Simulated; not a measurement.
# Mo2C(OH)2 MXene monolayer in a perpendicular field, part 2 of 4

What dipole does a perpendicular field induce in the Mo2C(OH)2 MXene monolayer? A positive field points along +c.

Plane-wave DFT, PBE-D4, built-in PAW (the session's first sound run).

So far. Step 2 (Relaxing the slab): The lattice constant a goes from 3.025 to 2.928 Å.

### Step 3. Single point, field 0, start network

A sawtooth potential applies the field, turning back in the middle of the vacuum. With the dipole correction the typed value is the field outside the slab. The induced dipole is small, so the SCF threshold is tight.

The cell differs from the one that the last finished run ended in (c 43.979 → 25.429 Å).

Input file input.yaml:

```yaml
crystal:
  lattice:
    - [2.9283300591, 0.0, 0.0]
    - [-1.4641650295, 2.5360082218, 0.0]
    - [0.0, 0.0, 25.429038947]
  atoms:
    - { symbol: H, position: [0.3333333333, 0.6666666667, 0.3539260771] }
    - { symbol: O, position: [0.3333333333, 0.6666666667, 0.3924386877] }
    - { symbol: Mo, position: [0.6666666667, 0.3333333333, 0.4493072837] }
    - { symbol: C, position: [0.0, 0.0, 0.5] }
    - { symbol: Mo, position: [0.3333333333, 0.6666666667, 0.5506927163] }
    - { symbol: O, position: [0.6666666667, 0.3333333333, 0.6075613123] }
    - { symbol: H, position: [0.6666666667, 0.3333333333, 0.6460739229] }
kpoints:
  mp_grid: { grid: [18, 18, 1] }
  band_path:
    path: [[0, 0, 0], [0.5, 0, 0], [0.33333333, 0.33333333, 0], [0, 0, 0]]
    npoints: 16
hamiltonian:
  xc: pbe
  dispersion: d4
scf:
  occupations: { method: fermi_dirac, width: 0.02585 }
  convergence: { dr2_threshold: 1.0e-10 }
efield:
  axis: 3
  dipole_correction: true
  ramp_position: 0.97
  ramp_width: 0.06
  amplitude: 0
output:
  dos: { projected: true, e_range: [-6, 5] }
  bader: true
  write_potential: true
  write_density: true
  volumetric_format: npy
  elf: true
```

Started as:

```
$ dft run input.yaml --threads 4 --pin off --max-ram 6144MiB --backend cpu --events-out ev --progress --plain --runs-dir out
```

Numbers of over 12 decimals in the logs are rounded to 6 here.

The log of the run:

```text
[...]
Crystal: 7 atoms, lattice volume = 188.843 Å³
Basis set: ecut = 420 eV, 3673 PW (Γ)
Bands: 30, of which v1, the nominal top of the filled ones, is band 23 counted from 1 (22 counted from 0)
Symmetry: 6 space group operations
k-points: 37 of 324 (time reversal used)
[...]
SCF iter   1: F=—  HF=-11329.781082 eV  |F-HF|=—  |Δ(HF+E_count)|=         —  Δρ=7.93e-3  dr2=1.18e-1  ethr=1.77e-3  p=0.000 e·Å  D=1.96e-13 V/Å  ΔV_dip=-0.00 eV  dr2_dipole=5.35e-7  V_vac-E_F(+/−)=1.84/1.84 eV  ⟨swp⟩=7.6  Hψ=5414  notcnv=0  defer=3
efield: sawtooth ramp at fractional position 0.9700 (set: `efield.ramp_position`, or a place that a band, a saddle search or an elastic batch's reference lends), width 0.0600; the density the first Hamiltonian is built on has a dipole p = 0.000 e·Å; the dipole correction subtracts the counter field D = 1.96e-13 V/Å, which shifts the + side's vacuum level by -0.00 eV against the − side's; the planar-averaged density in the ramp window peaks in size at 2.2e-5 e/Å³
[...]
SCF iter   2: F=—  HF=-11329.766124 eV  |F-HF|=—  |Δ(HF+E_count)|=   1.50e-2  Δρ=1.92e-3  dr2=1.52e-2  ethr=2.57e-4  p=-0.000 e·Å  D=-2.20e-7 V/Å  ΔV_dip=0.00 eV  dr2_dipole=6.75e-7  V_vac-E_F(+/−)=1.93/1.93 eV  ⟨swp⟩=2.8  Hψ=2141  notcnv=0  defer=33
[...]
SCF iter  12: F=-11329.765286 eV  HF=-11329.765286 eV  |F-HF|=4.37e-11  |Δ(HF+E_count)|=  9.82e-11  Δρ=6.30e-8  dr2=4.28e-11  ethr=1.00e-12  p=0.000 e·Å  D=2.02e-9 V/Å  ΔV_dip=-0.00 eV  dr2_dipole=1.69e-15  V_vac-E_F(+/−)=2.15/2.15 eV  ⟨swp⟩=8.8  Hψ=3193  notcnv=0
SCF 1 converged in 12 iterations: F = -11329.765286 eV  dr2 = 4.28e-11
[...]
NSCF: frozen V_eff on 49 k-points
efield: sawtooth ramp at fractional position 0.9700 (kept from the solve that this one continues, or follows in the run), width 0.0600; the density the first Hamiltonian is built on has a dipole p = 0.000 e·Å; the dipole correction subtracts the counter field D = 2.02e-9 V/Å, which shifts the + side's vacuum level by -0.00 eV against the − side's; the planar-averaged density in the ramp window peaks in size at 3.0e-6 e/Å³
[...]
SCF converged after 12 iterations
Free energy (F): -11329.765286 eV
[...]
Internal energy: -11329.755586 eV  (E = F + TS)
E sigma→0 (E₀):  -11329.760436 eV
Entropy (-TS):   -0.009700 eV (-1.386 meV/atom)
Fermi energy:    3.469710 eV
Dipole field:    D = -0.000000 V/Å  (p = -0.000000 e·Å, saw-weighted, corrected)
Work function:   Φ+ = 2.1543 eV   Φ− = 2.1543 eV
Levels:          The Fermi level and band energies are counted from a zero that moves with the ramp; work functions are not
[...]
--- Band table (eV; the first three rows and the last of 37) ---
  k-point 0: bands = [... 19 lower, 0.2640, 0.2640, 1.8403, 1.8403, 3.5299, 3.5378, 3.5602, 3.5602, ... 3 higher]
  k-point 1: bands = [... 19 lower, 0.1848, 0.3872, 1.7661, 1.9221, 3.4006, 3.5109, 3.5905, 3.6516, ... 3 higher]
  k-point 2: bands = [... 19 lower, 0.0034, 0.5071, 1.5949, 2.1437, 3.1897, 3.4691, 3.6769, 3.8968, ... 3 higher]
  k-point 36: bands = [... 19 lower, -1.9848, 2.4561, 3.1955, 3.1955, 3.8175, 4.2990, 4.2990, 6.7355, ... 3 higher]
--- Bader charges: 7 sites ---
  site symbol  charge [e]  shift [e]
     0      H      0.4910     0.0014
     1      O     -1.1990     0.0017
     2     Mo      1.4256     0.0004
     3      C     -1.4352     0.0001
     4     Mo      1.4257     0.0004
     5      O     -1.1990     0.0017
     6      H      0.4909     0.0014
  estimated error of the sums over rays = 2.7e-4 e
```

It took 23 s on 4 threads of Intel Xeon Platinum 8488C (Sapphire Rapids), shared host; peak memory 0.66 GiB; 89 s of CPU time.

The column dr2 measures how far the density is from self-consistency, as an energy; F and HF (Harris–Foulkes) agree once it is small.

This step gave:

| Quantity | Value |
| --- | --- |
| energy at zero smearing | -11329.7604 eV |
| work function, upper face | 2.154 eV |
| dipole along the normal | -5.72e-8 e·Å |

Running mean over a fixed 2.7 Å (it still follows the layers) of the planar mean; the ramp of the sawtooth is left out. Electron's electrostatic potential energy less the Fermi level against z:

```tsv
z (Å)	electron's electrostatic potential energy less the Fermi level (eV)
3.0	2.15
3.5	2.15
4.0	2.15
4.5	2.15
5.0	2.14
5.5	2.12
6.0	2.08
6.5	2.00
7.0	1.84
7.5	1.45
8.0	0.799
8.5	-0.203
9.0	-1.80
9.5	-3.61
10.0	-7.27
10.5	-11.0
11.0	-13.0
11.5	-13.8
12.0	-14.5
12.5	-15.0
13.0	-14.9
13.5	-14.4
14.0	-13.7
14.5	-12.8
15.0	-10.6
15.5	-6.67
16.0	-3.26
16.5	-1.58
17.0	-0.00171
17.5	0.870
18.0	1.53
18.5	1.88
19.0	2.02
19.5	2.09
20.0	2.12
20.5	2.14
21.0	2.15
21.5	2.15
22.0	2.15
```

The density of states has structure finer than the step of the table below, so its rows give means over 0.25 eV, whole bins alone (the curve runs from -6 to 0.53 eV). Peaks (eV: height): -5.890: 13.0, -5.700: 9.38, -5.640: 15.3, -5.340: 10.5, -0.020: 9.38, 0.260: 8.44, 0.340: 6.89.

Density of states against energy, zero at the Fermi level; means over each step:

energy (eV), density of states (states/eV a cell) and a bar:
```
    -5.75        7.9 ##############################
    -5.50        7.9 ##############################
    -5.25        7.9 ##############################
    -5.00        2.7 #########
    -4.75        1.4 ###
    -4.50        1.4 ###
    -4.25        1.0 #
    -4.00        0.9 #
    -3.75        1.0 ##
    -3.50        1.7 #####
    -3.25        1.2 ###
    -3.00        1.7 #####
    -2.75        1.3 ###
    -2.50        0.8 #
    -2.25        0.6 
    -2.00        1.5 ####
    -1.75        1.3 ###
    -1.50        1.1 ##
    -1.25        1.4 ###
    -1.00        1.5 ####
    -0.75        3.7 #############
    -0.50        2.5 ########
    -0.25        2.5 ########
     0.00        3.6 ############
     0.25        5.2 ###################
```

Projected DOS per atom over height of the atomic layer and energy from the Fermi level. Layers: H O Mo C Mo O H from below.

Values in states/eV, 22 rows by 7 columns, each cell a mean:
```
0.11 0.26 1.71 0.17 1.71 0.26 0.11
0.12 0.21 1.52 0.22 1.52 0.21 0.12
0.10 0.15 0.97 0.12 0.97 0.15 0.10
0.04 0.13 1.00 0.19 1.00 0.13 0.04
0.03 0.11 1.35 0.32 1.35 0.11 0.03
0.01 0.04 0.56 0.06 0.56 0.04 0.01
0.01 0.06 0.50 0.04 0.50 0.06 0.01
0.01 0.06 0.50 0.05 0.50 0.06 0.01
0.02 0.10 0.60 0.10 0.60 0.10 0.02
0.01 0.05 0.23 0.08 0.23 0.05 0.01
0.01 0.07 0.33 0.11 0.33 0.07 0.01
0.02 0.10 0.58 0.15 0.58 0.10 0.02
0.01 0.14 0.39 0.22 0.39 0.14 0.01
0.00 0.25 0.32 0.43 0.32 0.25 0.00
0.00 0.17 0.19 0.32 0.19 0.17 0.00
0.00 0.11 0.21 0.22 0.21 0.11 0.00
0.00 0.12 0.31 0.22 0.31 0.12 0.00
0.00 0.17 0.43 0.26 0.43 0.17 0.00
0.00 0.57 0.41 0.32 0.41 0.57 0.00
0.01 2.12 1.09 1.14 1.09 2.12 0.01
0.01 1.85 1.45 2.11 1.45 1.85 0.01
0.00 1.66 1.19 1.82 1.19 1.66 0.00
```
Columns: height of the atomic layer (Å) from 9 to 16.4 (not evenly spaced); rows upwards: energy from the Fermi level (eV) from -5.96 to 0.52.

Electronic bands along the path, in eV, zero at the Fermi level:

```tsv
point	band 20	band 21	band 22	band 23	band 24	band 25	band 26	band 27
Γ	-3.21	-3.21	-1.63	-1.63	0.06	0.07	0.09	0.09
halfway	-3.77	-3.50	-1.37	-0.32	-0.29	0.01	0.70	1.10
M	-4.58	-3.62	-0.84	1.46	1.71	1.71	2.04	2.67
halfway	-5.32	-2.60	-0.49	0.47	0.94	1.27	1.52	2.67
K	-5.45	-1.01	-0.27	-0.27	0.35	0.83	0.83	3.27
halfway	-4.71	-2.33	-2.14	-0.76	0.30	0.70	0.95	0.98
Γ	-3.21	-3.21	-1.63	-1.63	0.06	0.07	0.09	0.09
```

Valence density in the ca plane at fractional y = 0.333, with atoms of Mo and O and H within 0.2 Å of it. It is the smooth field of the valence electrons, not physical close to the nuclei.

Ten steps, logarithmic in the rise over the least value, from '0' (0.0 e/Å³) to '9' (7.1 e/Å³), each cell a mean:
```
00000000000000122346875433343456542100000000
00000000000000012369997433333579865310000000
00000000000000011379998432233589976310000000
00000000000000012368997433333478864210000000
00000000000000123346765443444455532100000000
00000000000001234433444444555433211000000000
00000000000001234433334455565422110000000000
00000000000001234434444444555333211000000000
```
Columns run along c (16.0 Å, from fractional 0.16 to 0.79 of the cell), rows up along a (2.9 Å). Atoms in or near the plane, at fractional coordinates: Mo at (0.45, 0.67), O at (0.61, 0.67), H at (0.65, 0.67).

ELF in the ca plane at fractional y = 0.333, with atoms of Mo and O and H within 0.2 Å of it. It is the smooth field of the valence electrons, not physical close to the nuclei.

Ten even steps from '0' (0.00) to '9' (0.97), each cell a mean:
```
00000000000000000000001211465224222126876542
00000000000000000000000014766621122147678985
00000000000000000000000016746731122257459996
00000000000000000000000114766522222148778884
00000000000000000000012321454234322115765431
00000000000000000001224652122356323311321000
00000000000000000001235763123466424420000000
00000000000000000001124651122356323312331100
```
Columns run along c (16.0 Å, from fractional 0.06 to 0.69 of the cell), rows up along a (2.9 Å). Atoms in or near the plane, at fractional coordinates: Mo at (0.45, 0.67), O at (0.61, 0.67), H at (0.65, 0.67).

Electrostatic potential energy in the ca plane at fractional y = 0.333, with atoms of Mo and O and H within 0.2 Å of it. With pseudopotentials it is smooth inside the atoms' cores, unlike the true potential.

Ten even steps from '0' (-52 eV) to '9' (6 eV), each cell a mean:
```
99999999999999999973126899888887899999999999
99999999999999999840002799999841255899999999
99999999999999999830001799999820121699999999
99999999999999999850003799999852366899999999
99999999999999999974346899878888899999999999
99999999999999999998888988756899999999999999
99999999999999999999999888645799999999999999
99999999999999999998788998766899999999999999
```
Columns run along c (16.0 Å, from fractional 0.16 to 0.79 of the cell; values clipped at the 3rd and 97th percentile), rows up along a (2.9 Å). Atoms in or near the plane, at fractional coordinates: Mo at (0.45, 0.67), O at (0.61, 0.67), H at (0.65, 0.67).

The work function of the upper face is 2.15 eV.

### Step 4. Single point, field 0.1 V/Å

Changes to input.yaml since step 3:

```diff
@@ -27,8 +27,6 @@
   dipole_correction: true
-  ramp_position: 0.97
-  ramp_width: 0.06
-  amplitude: 0
+  ramp_position: 0.9217
+  ramp_width: 0.1565
+  amplitude: 0.1
 output:
-  dos: { projected: true, e_range: [-6, 5] }
-  bader: true
   write_potential: true
@@ -36,2 +34 @@
   volumetric_format: npy
-  elf: true
```

The log of the run:

```text
[...]
Crystal: 7 atoms, lattice volume = 188.843 Å³
Basis set: ecut = 420 eV, 3673 PW (Γ)
Bands: 30, of which v1, the nominal top of the filled ones, is band 23 counted from 1 (22 counted from 0)
Symmetry: 6 space group operations
k-points: 37 of 324 (time reversal used)
[...]
k-point 0: bands = [... 19 lower, 0.2535, 0.2535, 1.8295, 1.8295, 3.4893, 3.5494, 3.5494, 3.5630, ... 3 higher]
  k-point 1: bands = [... 19 lower, 0.1744, 0.3767, 1.7554, 1.9113, 3.3888, 3.5006, 3.5796, 3.6449, ... 3 higher]
  k-point 2: bands = [... 19 lower, -0.0072, 0.4965, 1.5842, 2.1330, 3.1800, 3.4588, 3.6661, 3.8847, ... 3 higher]
  k-point 36: bands = [... 19 lower, -1.9956, 2.4455, 3.1836, 3.1861, 3.8069, 4.2875, 4.2888, 6.7229, ... 3 higher]
[key lines of the parts left out:]
SCF converged after 17 iterations
Free energy (F): -11329.767909 eV
Fermi energy:    3.459136 eV
Dipole field:    D = 0.050283 V/Å  (p = 0.052475 e·Å, saw-weighted, corrected)
```

It took 7.6 s on 4 threads; peak memory 0.62 GiB.

The dipole is 0.0525 e·Å.

### Step 5. Single point, field -0.1 V/Å

Changes to input.yaml since step 4:

```diff
@@ -29,3 +29,3 @@
   ramp_width: 0.1565
-  amplitude: 0.1
+  amplitude: -0.1
 output:
```

The log of the run:

```text
[...]
Crystal: 7 atoms, lattice volume = 188.843 Å³
Basis set: ecut = 420 eV, 3673 PW (Γ)
Bands: 30, of which v1, the nominal top of the filled ones, is band 23 counted from 1 (22 counted from 0)
Symmetry: 6 space group operations
k-points: 37 of 324 (time reversal used)
[...]
k-point 0: bands = [... 19 lower, 0.2534, 0.2534, 1.8294, 1.8294, 3.4892, 3.5492, 3.5492, 3.5629, ... 3 higher]
  k-point 1: bands = [... 19 lower, 0.1742, 0.3765, 1.7553, 1.9112, 3.3887, 3.5005, 3.5795, 3.6447, ... 3 higher]
  k-point 2: bands = [... 19 lower, -0.0073, 0.4964, 1.5841, 2.1328, 3.1798, 3.4587, 3.6660, 3.8846, ... 3 higher]
  k-point 36: bands = [... 19 lower, -1.9958, 2.4453, 3.1835, 3.1860, 3.8067, 4.2874, 4.2887, 6.7228, ... 3 higher]
[key lines of the parts left out:]
SCF converged after 18 iterations
Free energy (F): -11329.767909 eV
Fermi energy:    3.459005 eV
Dipole field:    D = -0.050284 V/Å  (p = -0.052477 e·Å, saw-weighted, corrected)
```

Elapsed: 7.7 s, on 4 threads; peak memory 0.63 GiB.

The dipole is -0.0525 e·Å.

### Step 6. Single point, field 0.2 V/Å

Changes to input.yaml since step 5:

```diff
@@ -29,3 +29,3 @@
   ramp_width: 0.1565
-  amplitude: -0.1
+  amplitude: 0.2
 output:
```

The log of the run:

```text
[...]
Crystal: 7 atoms, lattice volume = 188.843 Å³
Basis set: ecut = 420 eV, 3673 PW (Γ)
Bands: 30, of which v1, the nominal top of the filled ones, is band 23 counted from 1 (22 counted from 0)
Symmetry: 6 space group operations
k-points: 37 of 324 (time reversal used)
[...]
k-point 0: bands = [... 19 lower, 0.2233, 0.2233, 1.7984, 1.7984, 3.4293, 3.5181, 3.5181, 3.5777, ... 3 higher]
  k-point 1: bands = [... 19 lower, 0.1440, 0.3462, 1.7244, 1.8802, 3.3548, 3.4704, 3.5485, 3.6247, ... 3 higher]
  k-point 2: bands = [... 19 lower, -0.0376, 0.4658, 1.5535, 2.1019, 3.1516, 3.4288, 3.6351, 3.8489, ... 3 higher]
  k-point 36: bands = [... 19 lower, -2.0268, 2.4146, 3.1517, 3.1566, 3.7761, 4.2557, 4.2582, 6.6906, ... 3 higher]
[key lines of the parts left out:]
SCF converged after 18 iterations
Free energy (F): -11329.775786 eV
Fermi energy:    3.428623 eV
Dipole field:    D = 0.100718 V/Å  (p = 0.105110 e·Å, saw-weighted, corrected)
```

Elapsed: 7.8 s, on 4 threads; peak memory 0.62 GiB; 30 s of CPU time.

The dipole is 0.105 e·Å.

### Step 7. Atoms held, field -0.2 V/Å

Changes to input.yaml since step 6:

```diff
@@ -29,3 +29,3 @@
   ramp_width: 0.1565
-  amplitude: 0.2
+  amplitude: -0.2
 output:
```

The log of the run:

```text
[...]
Crystal: 7 atoms, lattice volume = 188.843 Å³
Basis set: ecut = 420 eV, 3673 PW (Γ)
Bands: 30, of which v1, the nominal top of the filled ones, is band 23 counted from 1 (22 counted from 0)
Symmetry: 6 space group operations
k-points: 37 of 324 (time reversal used)
[...]
k-point 0: bands = [... 19 lower, 0.2230, 0.2230, 1.7982, 1.7982, 3.4291, 3.5179, 3.5179, 3.5775, ... 3 higher]
  k-point 1: bands = [... 19 lower, 0.1438, 0.3459, 1.7241, 1.8800, 3.3545, 3.4702, 3.5482, 3.6245, ... 3 higher]
  k-point 2: bands = [... 19 lower, -0.0379, 0.4656, 1.5533, 2.1016, 3.1513, 3.4286, 3.6348, 3.8486, ... 3 higher]
  k-point 36: bands = [... 19 lower, -2.0271, 2.4144, 3.1515, 3.1563, 3.7759, 4.2554, 4.2579, 6.6904, ... 3 higher]
[key lines of the parts left out:]
SCF converged after 18 iterations
Free energy (F): -11329.775786 eV
Fermi energy:    3.428373 eV
Dipole field:    D = -0.100717 V/Å  (p = -0.105109 e·Å, saw-weighted, corrected)
```

Elapsed: 8 s, on 4 threads; peak memory 0.62 GiB; 30 s of CPU time.

The dipole is -0.105 e·Å.

### Step 8. Atoms held, field 0.35 V/Å

Changes to input.yaml since step 7:

```diff
@@ -27,6 +27,8 @@
   dipole_correction: true
-  ramp_position: 0.9217
-  ramp_width: 0.1565
-  amplitude: -0.2
+  ramp_position: 0.8987
+  ramp_width: 0.2026
+  amplitude: 0.35
 output:
+  dos: { projected: true, e_range: [-6, 5] }
+  bader: true
   write_potential: true
@@ -34 +36,2 @@
   volumetric_format: npy
+  elf: true
```

The log of the run:

```text
[...]
Crystal: 7 atoms, lattice volume = 188.843 Å³
Basis set: ecut = 420 eV, 3673 PW (Γ)
Bands: 30, of which v1, the nominal top of the filled ones, is band 23 counted from 1 (22 counted from 0)
Symmetry: 6 space group operations
k-points: 37 of 324 (time reversal used)
[...]
k-point 36: bands = [... 19 lower, -2.1037, 2.3384, 3.0744, 3.0819, 3.7000, 4.1779, 4.1818, 6.6134, ... 3 higher]
--- Bader charges: 7 sites ---
  site symbol  charge [e]  shift [e]
     0      H      0.4757     0.0014
     1      O     -1.2007     0.0018
     2     Mo      1.4290     0.0004
     3      C     -1.4355     0.0001
     4     Mo      1.4236     0.0004
     5      O     -1.1976     0.0017
     6      H      0.5056     0.0013
  estimated error of the sums over rays = 3.0e-4 e
[key lines of the parts left out:]
SCF converged after 18 iterations
Free energy (F): -11329.797449 eV
Fermi energy:    3.353224 eV
Dipole field:    D = 0.176415 V/Å  (p = 0.184109 e·Å, saw-weighted, corrected)
```

It took 24 s on 4 threads; peak memory 0.63 GiB; 94 s of CPU time.

The dipole is 0.184 e·Å.

(Continued in part 3 of 4.)

[Logs are printed without paths, hosts, clocks, repeated set-up lines and the standing remarks that a program may print on its own settings, such as how far it seeks lower states.]

[Hosts, paths, dates, database ids (printed as entryN), source tags and the programs' standing remarks are cut or masked in the printed files.]

[Maps of the electrostatic potential energy from the program leave out the sawtooth potential of an applied field or a dipole correction, so their vacuum need not be flat; planar profiles and work functions include it.]

[The density of states shown here was stored with 400 of the rows of the run's finer table, so its peaks can read low, often by over a quarter, or be missed, and its means over a window can be off by a tenth or more.]
